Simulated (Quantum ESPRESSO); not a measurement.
# BN (4H polytype, cell built by hand): band edges, effective masses and transport, part 5 of 7

Aim: where do the bands of BN (4H polytype, cell built by hand) have their extrema, how heavy are electrons and holes, and what Seebeck coefficient follows?

Quantum ESPRESSO 7.5; DFT PBEsol, scalar-relativistic, plane waves, GBRV ultrasoft pseudopotentials.

So far, gap on the ground-state mesh (eV): step 2 (a first look on a coarse mesh) 5.51; step 3 (relaxation) 5.48. The relaxed cell has a = 2.546, c = 8.370 Å (conventional setting).

## Step 6: Bands along a path

The levels are followed along a path through the zone.

A path through the symmetry points, for the eye.

Contents of bands.in:

```
 &control
  verbosity = 'high'
    calculation='bands',
    prefix='x',
    outdir='./tmp',
    pseudo_dir='./pseudo',
 /
 &system
  nbnd = 30
    ibrav=0,
    nat=8,
    ntyp=2,
    ecutwfc=45.0,
    ecutrho=270.0,
    occupations='fixed',
 /
 &electrons
  diago_full_acc = .true.
  diago_thr_init = 1.0d-9
    conv_thr=1.0d-12,
    mixing_beta=0.7,
    electron_maxstep=100,
 /
ATOMIC_SPECIES
 B      10.8100  B.upf
 N      14.0070  N.upf
CELL_PARAMETERS angstrom
     2.546336207    0.000000000    0.000000000
    -1.273168104    2.205191841    0.000000000
     0.000000000    0.000000000    8.369855289
ATOMIC_POSITIONS crystal
 B      0.666666667   0.333333333  -0.000292014
 B      0.000000000   0.000000000   0.250395765
 B      0.333333333   0.666666667   0.499707986
 B      0.000000000   0.000000000   0.750395765
 N      0.666666667   0.333333333   0.187913183
 N      0.000000000   0.000000000   0.436983066
 N      0.333333333   0.666666667   0.687913183
 N      0.000000000   0.000000000   0.936983066
K_POINTS crystal
 75
   0.000000000  0.000000000  0.000000000 1
   0.062500000  0.000000000  0.000000000 1
   0.125000000  0.000000000  0.000000000 1
   0.187500000  0.000000000  0.000000000 1
   0.250000000  0.000000000  0.000000000 1
   0.312500000  0.000000000  0.000000000 1
   0.375000000  0.000000000  0.000000000 1
   0.437500000  0.000000000  0.000000000 1
      [... 67 more points cut here ...]
```

Run with:

```bash
$ OMP_NUM_THREADS=1 mpirun -n 4 pw.x -nk 4 -in bands.in > bands.out
```

The program printed:

```text
[banner, memory and clock lines left out]
Program PWSCF v.7.5

     Atomic positions and unit cell read from directory:
     ./tmp/x.save/

     Message from routine setup:
     using ibrav=0 with symmetry is DISCOURAGED, use correct ibrav instead

     G-vector sticks info

     bravais-lattice index     =            0
     lattice parameter (alat)  =       4.8119  a.u.
     unit-cell volume          =     317.1587 (a.u.)^3
     number of atoms/cell      =            8
     number of atomic types    =            2
     number of electrons       =        32.00
     number of Kohn-Sham states=           30
     kinetic-energy cutoff     =      45.0000  Ry
     charge density cutoff     =     270.0000  Ry
     Exchange-correlation= SLA  PW   PSX  PSC
                           (   1   4  10   8   0   0   0)

     celldm(1)=   4.811878  celldm(2)=   0.000000  celldm(3)=   0.000000
     celldm(4)=   0.000000  celldm(5)=   0.000000  celldm(6)=   0.000000

     crystal axes: (cart. coord. in units of alat)
               a(1) = (   1.000000   0.000000   0.000000 )
               a(2) = (  -0.500000   0.866025   0.000000 )
               a(3) = (   0.000000   0.000000   3.287019 )

     reciprocal axes: (cart. coord. in units 2 pi/alat)
               b(1) = (  1.000000  0.577350 -0.000000 )
               b(2) = (  0.000000  1.154701  0.000000 )
               b(3) = (  0.000000 -0.000000  0.304227 )

     PseudoPot. # 1 for B  read from file:
     ./pseudo/B.upf
     Pseudo is Ultrasoft + core correction, Zval =  3.0
     Using radial grid of  781 points,  4 beta functions with:
                l(1) =   0
                l(2) =   0
                l(3) =   1
                l(4) =   1
     Q(r) pseudized with  8 coefficients,  rinner =    1.100   1.100   1.100

     PseudoPot. # 2 for N  read from file:
     ./pseudo/N.upf
     Pseudo is Ultrasoft + core correction, Zval =  5.0
     Using radial grid of  729 points,  4 beta functions with:
                l(1) =   0
                l(2) =   0
                l(3) =   1
                l(4) =   1
     Q(r) pseudized with  8 coefficients,  rinner =    0.900   0.900   0.900

     atomic species   valence    mass     pseudopotential
     B                 3.00    10.81000     B ( 1.00)
     N                 5.00    14.00700     N ( 1.00)

     12 Sym. Ops. (no inversion) found ( 6 have fractional translation)

   Cartesian axes

     site n.     atom                  positions (alat units)
         1        B      tau(   1) = (   0.5000000   0.2886751  -0.0009599  )
         2        B      tau(   2) = (   0.0000000   0.0000000   0.8230556  )
         3        B      tau(   3) = (  -0.0000000   0.5773503   1.6425496  )
         4        B      tau(   4) = (   0.0000000   0.0000000   2.4665651  )
         5        N      tau(   5) = (   0.5000000   0.2886751   0.6176742  )
         6        N      tau(   6) = (   0.0000000   0.0000000   1.4363716  )
         7        N      tau(   7) = (  -0.0000000   0.5773503   2.2611836  )
         8        N      tau(   8) = (   0.0000000   0.0000000   3.0798811  )

   Crystallographic axes

     site n.     atom                  positions (cryst. coord.)
         1        B      tau(   1) = (  0.6666667  0.3333333 -0.0002920  )
         2        B      tau(   2) = (  0.0000000  0.0000000  0.2503958  )
         3        B      tau(   3) = (  0.3333333  0.6666667  0.4997080  )
         4        B      tau(   4) = (  0.0000000  0.0000000  0.7503958  )
         5        N      tau(   5) = (  0.6666667  0.3333333  0.1879132  )
         6        N      tau(   6) = (  0.0000000  0.0000000  0.4369831  )
         7        N      tau(   7) = (  0.3333333  0.6666667  0.6879132  )
         8        N      tau(   8) = (  0.0000000  0.0000000  0.9369831  )

     number of k points=    75
                       cart. coord. in units 2pi/alat
        k(    1) = (   0.0000000   0.0000000   0.0000000), wk =   0.0266667
        k(    2) = (   0.0625000   0.0360844   0.0000000), wk =   0.0266667
        k(    3) = (   0.1250000   0.0721688   0.0000000), wk =   0.0266667
        k(    4) = (   0.1875000   0.1082532   0.0000000), wk =   0.0266667
        k(    5) = (   0.2500000   0.1443376   0.0000000), wk =   0.0266667
        k(    6) = (   0.3125000   0.1804220   0.0000000), wk =   0.0266667
        [...]

                       cryst. coord.
        k(    1) = (   0.0000000   0.0000000   0.0000000), wk =   0.0266667
        k(    2) = (   0.0625000   0.0000000   0.0000000), wk =   0.0266667
        k(    3) = (   0.1250000   0.0000000   0.0000000), wk =   0.0266667
        k(    4) = (   0.1875000   0.0000000   0.0000000), wk =   0.0266667
        k(    5) = (   0.2500000   0.0000000   0.0000000), wk =   0.0266667
        k(    6) = (   0.3125000  -0.0000000   0.0000000), wk =   0.0266667
        [...]

     Dense  grid:    23855 G-vectors     FFT dimensions: (  25,  25,  90)

     Smooth grid:    12913 G-vectors     FFT dimensions: (  24,  24,  72)

     Dynamical RAM for                 wfc:       0.74 MB

     Dynamical RAM for     wfc (w. buffer):       0.74 MB

     Dynamical RAM for           str. fact:       0.73 MB

     Dynamical RAM for           local pot:       0.00 MB

     Dynamical RAM for          nlocal pot:       1.58 MB

     Dynamical RAM for                qrad:       0.75 MB

     Dynamical RAM for          rho,v,vnew:       2.38 MB

     Dynamical RAM for           G-vectors:       1.46 MB

     Dynamical RAM for          h,s,v(r/c):       0.16 MB

     Dynamical RAM for          <psi|beta>:       0.03 MB

     Dynamical RAM for                 psi:       1.48 MB

     Dynamical RAM for                hpsi:       1.48 MB

     Dynamical RAM for                spsi:       1.48 MB

     Dynamical RAM for      wfcinit/wfcrot:       1.50 MB

     Dynamical RAM for           addusdens:       4.55 MB

     The potential is recalculated from file :
     ./tmp/x.save/charge-density

     Starting wfcs are   32 randomized atomic wfcs

     Band Structure Calculation
     Davidson diagonalization with overlap

     Computing kpt #:     1  of    19 on this pool

     Computing kpt #:     2  of    19 on this pool

     Computing kpt #:     3  of    19 on this pool

     Computing kpt #:     4  of    19 on this pool

     Computing kpt #:     5  of    19 on this pool

     Computing kpt #:     6  of    19 on this pool

     Computing kpt #:     7  of    19 on this pool

     Computing kpt #:     8  of    19 on this pool

     Computing kpt #:     9  of    19 on this pool

     Computing kpt #:    10  of    19 on this pool

     Computing kpt #:    11  of    19 on this pool

     Computing kpt #:    12  of    19 on this pool

     Computing kpt #:    13  of    19 on this pool

     Computing kpt #:    14  of    19 on this pool

     Computing kpt #:    15  of    19 on this pool

     Computing kpt #:    16  of    19 on this pool

     Computing kpt #:    17  of    19 on this pool

     Computing kpt #:    18  of    19 on this pool

     Computing kpt #:    19  of    19 on this pool

     ethr =  1.00E-09,  avg # of iterations = 29.5

     End of band structure calculation

          k = 0.0000 0.0000 0.0000 (  1605 PWs)   bands (ev):

    -9.1061  -7.6583  -7.5877  -4.8420   0.3424   5.6072   5.6672   9.2330
     9.2330  10.0736  10.0736  10.1799  10.1799  11.1526  11.2906  11.2906
    19.8569  19.8569  20.0111  20.5896  20.9728  20.9728  21.1256  21.2027
    21.8134  21.8260  21.8260  22.5752  22.5752  24.4938

          k = 0.0625 0.0361 0.0000 (  1609 PWs)   bands (ev):

    -9.0205  -7.5768  -7.5062  -4.7765   0.4276   5.6352   5.6979   8.8269
     9.0561   9.7133   9.8224   9.9475  10.0363  10.9590  11.0653  11.2098
    19.7267  20.0133  20.1468  20.7512  20.8574  21.2343  21.2373  21.4513
    21.8746  21.9990  22.1143  22.6249  22.8883  24.6269

          k = 0.1250 0.0722 0.0000 (  1595 PWs)   bands (ev):

    -8.7649  -7.3345  -7.2637  -4.5850   0.6816   5.6847   5.7634   7.7872
     8.6080   8.7707   8.9033   9.5996   9.6612  10.0859  10.8187  10.9702
    19.4014  20.2252  20.3581  20.4336  20.9071  21.5473  21.9449  22.2281
    22.4063  22.4930  22.5162  23.2603  23.7075  24.4526

          k = 0.1875 0.1083 0.0000 (  1603 PWs)   bands (ev):

    -8.3440  -6.9386  -6.8672  -4.2842   1.0992   5.5324   5.7082   6.5349
     7.6104   7.8086   8.0404   8.8997   9.1177   9.1693  10.4286  10.6088
    18.9030  19.7088  19.9299  20.9706  21.0815  21.9050  22.5457  22.9026
    23.1401  23.2609  23.2752  24.2797  24.4863  24.8343

     [... levels at further points cut ...]
          k = 0.3333 0.5774 0.0000 (  1599 PWs)   bands (ev):

    -3.7720  -3.6139  -3.5913  -3.5913   2.3154   2.3154   2.4538   2.9594
     2.9594   4.1656   5.3721   5.3721   5.8299   7.0030   7.0030   8.3058
    18.7061  18.7061  20.8112  20.9319  20.9319  25.1269  25.4499  25.4499
    25.7333  25.7752  26.3221  26.3221  26.5664  27.1882

     XML data file, pseudopotentials, collected wavefunctions
```

It took 12 s on 4 MPI ranks of Arm Neoverse V1, shared host; peak memory 0.09 GiB; 49 s of CPU time.

The electronic bands at the labelled points (eV, zero at the Fermi or highest occupied level of the dense run; v1 is the highest filled band, c1 the lowest empty one):

| point | v4 | v3 | v2 | v1 | c1 | c2 | c3 | c4 |
| --- | --- | --- | --- | --- | --- | --- | --- | --- |
| Γ | -1.11 | -0.14 | 0.00 | 0.00 | 8.57 | 8.57 | 8.72 | 9.30 |
| halfway | -2.68 | -2.63 | -1.38 | -1.09 | 7.02 | 7.61 | 8.36 | 10.04 |
| M | -3.73 | -3.53 | -2.65 | -2.05 | 5.36 | 5.74 | 7.91 | 9.39 |
| halfway | -4.66 | -3.61 | -3.14 | -3.10 | 6.55 | 7.61 | 8.32 | 9.98 |
| K | -5.46 | -4.29 | -4.29 | -2.98 | 7.42 | 7.42 | 9.52 | 9.64 |
| halfway | -3.67 | -2.97 | -2.28 | -1.60 | 7.86 | 8.58 | 9.16 | 9.54 |
| Γ | -1.11 | -0.14 | 0.00 | 0.00 | 8.57 | 8.57 | 8.72 | 9.30 |
| halfway | -0.76 | -0.67 | -0.10 | -0.10 | 8.70 | 8.70 | 8.90 | 9.27 |
| A | -0.38 | -0.38 | -0.38 | -0.38 | 9.04 | 9.04 | 9.04 | 9.04 |
| halfway | -2.06 | -2.06 | -1.61 | -1.61 | 7.08 | 7.08 | 9.20 | 9.20 |
| L | -3.53 | -3.53 | -2.62 | -2.62 | 5.86 | 5.86 | 8.27 | 8.27 |
| halfway | -4.60 | -4.60 | -3.18 | -3.18 | 6.90 | 6.90 | 9.66 | 9.66 |
| H | -4.03 | -4.03 | -3.85 | -3.85 | 6.63 | 6.63 | 11.15 | 11.15 |
| halfway | -3.16 | -3.16 | -1.82 | -1.82 | 8.30 | 8.30 | 9.00 | 9.00 |
| A | -0.38 | -0.38 | -0.38 | -0.38 | 9.04 | 9.04 | 9.04 | 9.04 |
| jump to L | -3.53 | -3.53 | -2.62 | -2.62 | 5.86 | 5.86 | 8.27 | 8.27 |
| halfway | -3.70 | -3.18 | -2.92 | -2.21 | 5.59 | 5.82 | 7.91 | 9.12 |
| M | -3.73 | -3.53 | -2.65 | -2.05 | 5.36 | 5.74 | 7.91 | 9.39 |
| jump to H | -4.03 | -4.03 | -3.85 | -3.85 | 6.63 | 6.63 | 11.15 | 11.15 |
| halfway | -4.93 | -4.04 | -4.04 | -3.28 | 6.96 | 6.96 | 9.96 | 10.44 |
| K | -5.46 | -4.29 | -4.29 | -2.98 | 7.42 | 7.42 | 9.52 | 9.64 |

The path shows an indirect gap of 5.36 eV (valence top at Γ, conduction bottom at M). The least direct gap is 7.41 eV.

(Part 5 of 7 ends here.)

[Launcher and loader lines and one remark on files are left out of these logs.]

[Logs are printed without paths, hosts, clocks, repeated set-up lines and the standing remarks that a program may print on its own settings, such as how far it seeks lower states.]

[Hosts, paths, dates, database ids (printed as entryN), source tags and the programs' standing remarks are cut or masked in the printed files.]
